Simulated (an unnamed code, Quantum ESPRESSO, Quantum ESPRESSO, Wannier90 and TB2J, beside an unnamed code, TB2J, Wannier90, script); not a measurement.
# TB2J couplings of free-standing square Ti monolayer, spacing 2.904 A against the force theorem without a model

How far can couplings from a Wannier model of free-standing square Ti monolayer, spacing 2.904 A be trusted?

Main program and level: Quantum ESPRESSO, Wannier90 and TB2J, beside the unnamed code; PBEsol, plane waves, collinear spins.

This account leaves out most program logs.

In doubt: couplings from runs with rigid moments are approximate, which would bear on exchange couplings and what follows from them.

**1. Starting point**

The cell holds 1 atom: 1 Ti. Its edges and angles: a = 2.904 Å, b = 2.904 Å, c = 14.000 Å, α = 90.0°, β = 90.0°, γ = 90.0°. model lattice. Vacuum lies along c.

As a file:

```cif
data_structure
_symmetry_space_group_name_H-M 'P 1'
_symmetry_Int_Tables_number 1
_cell_length_a 2.9040
_cell_length_b 2.9040
_cell_length_c 14.0000
_cell_angle_alpha 90.000
_cell_angle_beta 90.000
_cell_angle_gamma 90.000
_cell_volume 118.07
loop_
_atom_site_label
_atom_site_type_symbol
_atom_site_fract_x
_atom_site_fract_y
_atom_site_fract_z
_atom_site_occupancy
Ti1 Ti 0.00000 0.00000 0.50000 1
```

 

**2. Self-consistent run**

Isotropic couplings come from the two spin channels of a collinear state, so this run has no spin–orbit coupling. It also sets the energy scale for the windows.

Starting order: parallel moments.

The input, scf.in:

```
&control
  calculation = 'scf', prefix = 'w', outdir = './tmp', pseudo_dir = './pseudo'
/
&system
  ibrav = 0, nat = 1, ntyp = 1
  ecutwfc = 71
  occupations = 'smearing', smearing = 'fd', degauss = 0.003675
  nbnd = 16
  nspin = 2
  starting_magnetization(1) = 0.125
/
&electrons
  conv_thr = 1e-09, mixing_beta = 0.4, mixing_mode = 'plain', electron_maxstep = 100
/
CELL_PARAMETERS angstrom
 2.90400000 0.00000000 0.00000000
 0.00000000 2.90400000 0.00000000
 0.00000000 0.00000000 14.00000000
ATOMIC_SPECIES
 Ti 1.0 Ti.upf
ATOMIC_POSITIONS crystal
 Ti 0.00000000 0.00000000 0.50000000
K_POINTS automatic
 7 7 1 0 0 0
```

The run is started by

```console
> OMP_NUM_THREADS=1 mpirun -n 4 pw.x -nk 4 -in scf.in > scf.out
```

Numbers from this step:

```
Fermi energy           : -1.296 eV
magnetization          : 2.22 μB
absolute magnetization : 2.22 μB
```

Spin moment in the sphere by atom:

```
atom  spin moment in the sphere (μB)
 Ti1                            1.54
```

The run ends ferromagnetic, in the typed pattern.

**3. States on the Wannier mesh**

This interface needs every point of a uniform mesh, without symmetry, and many empty states for the outer window.

The input, nscf.in:

```
&control
  calculation = 'nscf', prefix = 'w', outdir = './tmp', pseudo_dir = './pseudo', verbosity = 'low'
/
&system
  ibrav = 0, nat = 1, ntyp = 1
  ecutwfc = 71
  occupations = 'smearing', smearing = 'fd', degauss = 0.003675
  nbnd = 45
  nspin = 2
  starting_magnetization(1) = 0.125
  nosym = .true., noinv = .true.
/
&electrons
  conv_thr = 1e-09, mixing_beta = 0.4, mixing_mode = 'plain', electron_maxstep = 100, diago_full_acc = .true.
/
CELL_PARAMETERS angstrom
 2.90400000 0.00000000 0.00000000
 0.00000000 2.90400000 0.00000000
 0.00000000 0.00000000 14.00000000
ATOMIC_SPECIES
 Ti 1.0 Ti.upf
ATOMIC_POSITIONS crystal
 Ti 0.00000000 0.00000000 0.50000000
K_POINTS crystal
25
 0.0000000000 0.0000000000 0.0000000000 0.04000000
 0.0000000000 0.2000000000 0.0000000000 0.04000000
 0.0000000000 0.4000000000 0.0000000000 0.04000000
 ... (the rest of the uniform mesh)
```

The run is started by

```console
> OMP_NUM_THREADS=1 mpirun -n 4 pw.x -nk 4 -in nscf.in > nscf.out
```

**4. The interface to Wannier90, spin up**

Overlaps and projections are written for Wannier90; the same call with spin_component = 'down' serves the other channel.

The input, pw2wan.in:

```
&inputpp
  outdir = './tmp', prefix = 'w', seedname = 'w_up'
  write_mmn = .true., write_amn = .true., spin_component = 'up'
/
```

The run is started by

```console
> OMP_NUM_THREADS=1 mpirun -n 4 pw2wannier90.x -in pw2wan.in > pw2wannier90_up.out
```

**5. Wannier90, spin up**

The subspace is chosen for smoothness across the zone with the frozen states kept; with no localisation steps the functions are the projections of the trial orbitals on that subspace.

The input, w_up.win:

```
num_wann = 9
num_bands = 41
exclude_bands = 1-4
dis_win_max = 24.41
dis_froz_max = 1.7
dis_num_iter = 200
dis_conv_tol = 1e-7
dis_mix_ratio = 0.8
num_iter = 0
conv_tol = 1e-6
conv_window = 4
num_print_cycles = 50
guiding_centres = true
write_hr = true
write_xyz = true
begin projections
f=0.000000,0.000000,0.500000:s;p;d
end projections
begin unit_cell_cart
ang
 2.90400000 0.00000000 0.00000000
 0.00000000 2.90400000 0.00000000
 0.00000000 0.00000000 14.00000000
end unit_cell_cart
begin atoms_frac
Ti 0.00000000 0.00000000 0.50000000
end atoms_frac
mp_grid = 5 5 1
begin kpoints
 0.0000000000 0.0000000000 0.0000000000
 0.0000000000 0.2000000000 0.0000000000
 0.0000000000 0.4000000000 0.0000000000
 ... (the rest of the uniform mesh)
end kpoints
```

The run is started by

```console
> OMP_NUM_THREADS=1 mpirun -n 4 wannier90.x w_up > wannier90_up.out
```

This step gave:

```yaml
gauge_invariant_spread: 10.23 Å²
diagonal_spread: 0 Å²
off_diagonal_spread: 6.163 Å²
total_spread: 16.39 Å²
```

Interpolated by postw90 (geninterp) along a path through the zone, the model misses the run's bands near the Fermi energy by 25 meV r.m.s. (189 meV at most).

**6. Wannier90, spin down**

w_dn.win is the same file as w_up.win; the overlaps are those of the other spin channel.

The run is started by

```console
> OMP_NUM_THREADS=1 mpirun -n 4 wannier90.x w_dn > wannier90_dn.out
```

This step gave:

- gauge-invariant spread: 9.943 Å²
- diagonal spread: 0 Å²
- off-diagonal spread: 6.398 Å²
- total spread: 16.34 Å²

Interpolated by postw90 (geninterp) along a path through the zone, the model misses the run's bands near the Fermi energy by 49 meV r.m.s. (213 meV at most).

**7. Couplings by TB2J, mesh 9×9×1**

TB2J builds Green's functions from the two spin models and rotates the on-site exchange splitting of each magnetic atom.

The run is started by

```console
> OMP_NUM_THREADS=1 wann2J.py --posfile POSCAR --efermi -1.2963 --kmesh 9 9 1 --elements Ti --prefix_up w_up --prefix_down w_dn --emin -5.4 --nz 60 --rcut 8 --np 1 --output_path TB2J_results > tb2j.out
```

exchange.out, its first lines:

```text
==========================================================================================
Information:
Exchange parameters generated by TB2J 0.9.22
 Input from collinear Wannier90 data.
 Tight binding data from ./.
 Prefix of wannier function files:w_up and w_dn.
Warning: Please check if the noise level of Wannier function Hamiltonian to make sure it is much smaller than the exchange values.

Wannier90 WS interpolation: global ndegen Wigner-Seitz weights (scheme 1).

==========================================================================================
Cell (Angstrom):
2.90400000  0.00000000  0.00000000
0.00000000  2.90400000  0.00000000
0.00000000  0.00000000  14.00000000

==========================================================================================
Atoms:
(Note: charge and magmoms only count the wannier functions.)
Atom number        x             y             z       w_charge  w_magmom
Ti1             0.00000000    0.00000000    7.00000000    4.1175    2.3367
Total                                                     4.1175    2.3367

==========================================================================================
Orbitals used in decomposition:
The name of the orbitals for the decomposition:
Ti1 : ['orb_1', 'orb_2', 'orb_3', 'orb_4', 'orb_5', 'orb_6', 'orb_7', 'orb_8', 'orb_9']

==========================================================================================
Exchange:
    i      j          R        J_iso(meV)          vector          distance(A)
----------------------------------------------------------------------------------------
   Ti1   Ti1   ( -1,   0,   0) 58.6214   (-2.904,  0.000,  0.000)  2.904
J_iso: 58.6214
Combined J tensor (meV) [J = Jiso*I + DMI_antisymmetric + Jani_symmetric]:
[[58.621  0.     0.   ]
 [ 0.    58.621  0.   ]
 [ 0.     0.    58.621]]
----------------------------------------------------------------------------------------
   Ti1   Ti1   (  0,  -1,   0) 58.6217   ( 0.000, -2.904,  0.000)  2.904
J_iso: 58.6217
Combined J tensor (meV) [J = Jiso*I + DMI_antisymmetric + Jani_symmetric]:
[[58.622  0.     0.   ]
 [ 0.    58.622  0.   ]
 [ 0.     0.    58.622]]
----------------------------------------------------------------------------------------
   Ti1   Ti1   (  0,   1,   0) 58.6217   ( 0.000,  2.904,  0.000)  2.904
J_iso: 58.6217
Combined J tensor (meV) [J = Jiso*I + DMI_antisymmetric + Jani_symmetric]:
[[58.622  0.     0.   ]
 [ 0.    58.622  0.   ]
 [ 0.     0.    58.622]]
----------------------------------------------------------------------------------------
   Ti1   Ti1   (  1,   0,   0) 58.6214   ( 2.904,  0.000,  0.000)  2.904
J_iso: 58.6214
Combined J tensor (meV) [J = Jiso*I + DMI_antisymmetric + Jani_symmetric]:
[[58.621  0.     0.   ]
 [ 0.    58.621  0.   ]
 [ 0.     0.    58.621]]
----------------------------------------------------------------------------------------
```

**8. The force theorem without a model**

The same theorem can be summed over the plane-wave states with the whole exchange field, which needs no model and serves as the reference.

The input, input.yaml:

```yaml
crystal:
  lattice:
    - [2.904, 0.0, 0.0]
    - [0.0, 2.904, 0.0]
    - [0.0, 0.0, 14.0]
  atoms:
    - { symbol: Ti, position: [0.0, 0.0, 0.5], spin: 1.0 }
magnetization:
  spin_polarized: true
kpoints:
  mp_grid: { grid: [7, 7, 1] }
scf:
  occupations: { method: fermi_dirac, width: 0.1 }
  max_iter: 120
hamiltonian:
  xc: pbesol
output:
  eigenstates:
    nscf_kmesh: { grid: [9, 9, 1] }
    top_band: c18
    exchange_couplings: { magnetic: [{ species: Ti }], moments: rigid }
```

The run is started by

```console
> dft run input.yaml --threads 4 --pin off --max-ram 8192MiB --backend cpu --events-out ev --progress --plain --runs-dir out
```

It took 1.1 s on 4 threads; peak memory 0.43 GiB; 3.5 s of CPU time.

Both sets by shell (meV; means, or a range where the pairs of a shell differ clearly):

| pair | distance (Å) | pairs | TB2J | without a model |
| --- | --- | --- | --- | --- |
| Ti-Ti | 2.904 | 4 | 58.6 | 46.7 |
| Ti-Ti | 4.107 | 4 | -2.28 | -2.58 |
| Ti-Ti | 5.808 | 4 | -7.10 | -5.82 |

**9. Summary of results**

- J of Ti-Ti at 2.904 Å, TB2J (E = −Σ J e·e, ordered pairs): 58.6 meV
- J of Ti-Ti at 2.904 Å, without a model: 46.7 meV
- r.m.s. difference over the listed pairs: 25 % of the reference

What this shows: For the strongest shell of the reference, Ti-Ti at 2.904 Å, TB2J gives 58.6 meV and the sum without a model 46.7 meV; over all listed pairs the two differ by 25 % of the reference (r.m.s.). The TB2J set misses by more than a quarter, so it isn't confirmed. TB2J takes the on-site part of the exchange splitting and leaves out spin-dependent hoppings, so its couplings hang on the Wannier functions; known faults of TB2J with misplaced Wannier centres can add to a miss. The reference is free of that choice, but its convergence in the mesh wasn't tested. Potentials (norm-conserving and PAW), meshes and smearings (0.05 and 0.1 eV) differ too, and the largest site moments are 1.54 and 1.48 μB. Both rotate rigid moments at a frozen potential, which can miss size and sign. The typed state was kept; it was not shown to be the lowest, and a real sample may order otherwise.

[Logs and program files are shortened in this print: banners, set-up blocks, solver, clock and traceback lines can be left out without a mark of their own.]

[Logs are printed without paths, hosts, clocks, repeated set-up lines and the standing remarks that a program may print on its own settings, such as how far it seeks lower states.]

[Hosts, paths, dates, database ids (printed as entryN), source tags and the programs' standing remarks are cut or masked in the printed files.]

[Where a cell is said to come from a database of computed structures, the database is the Materials Project.]

[Lattice constants of own cells that a recipe calls measured were typed without a cited source.]

[This study's Quantum ESPRESSO runs used version 7.5.]
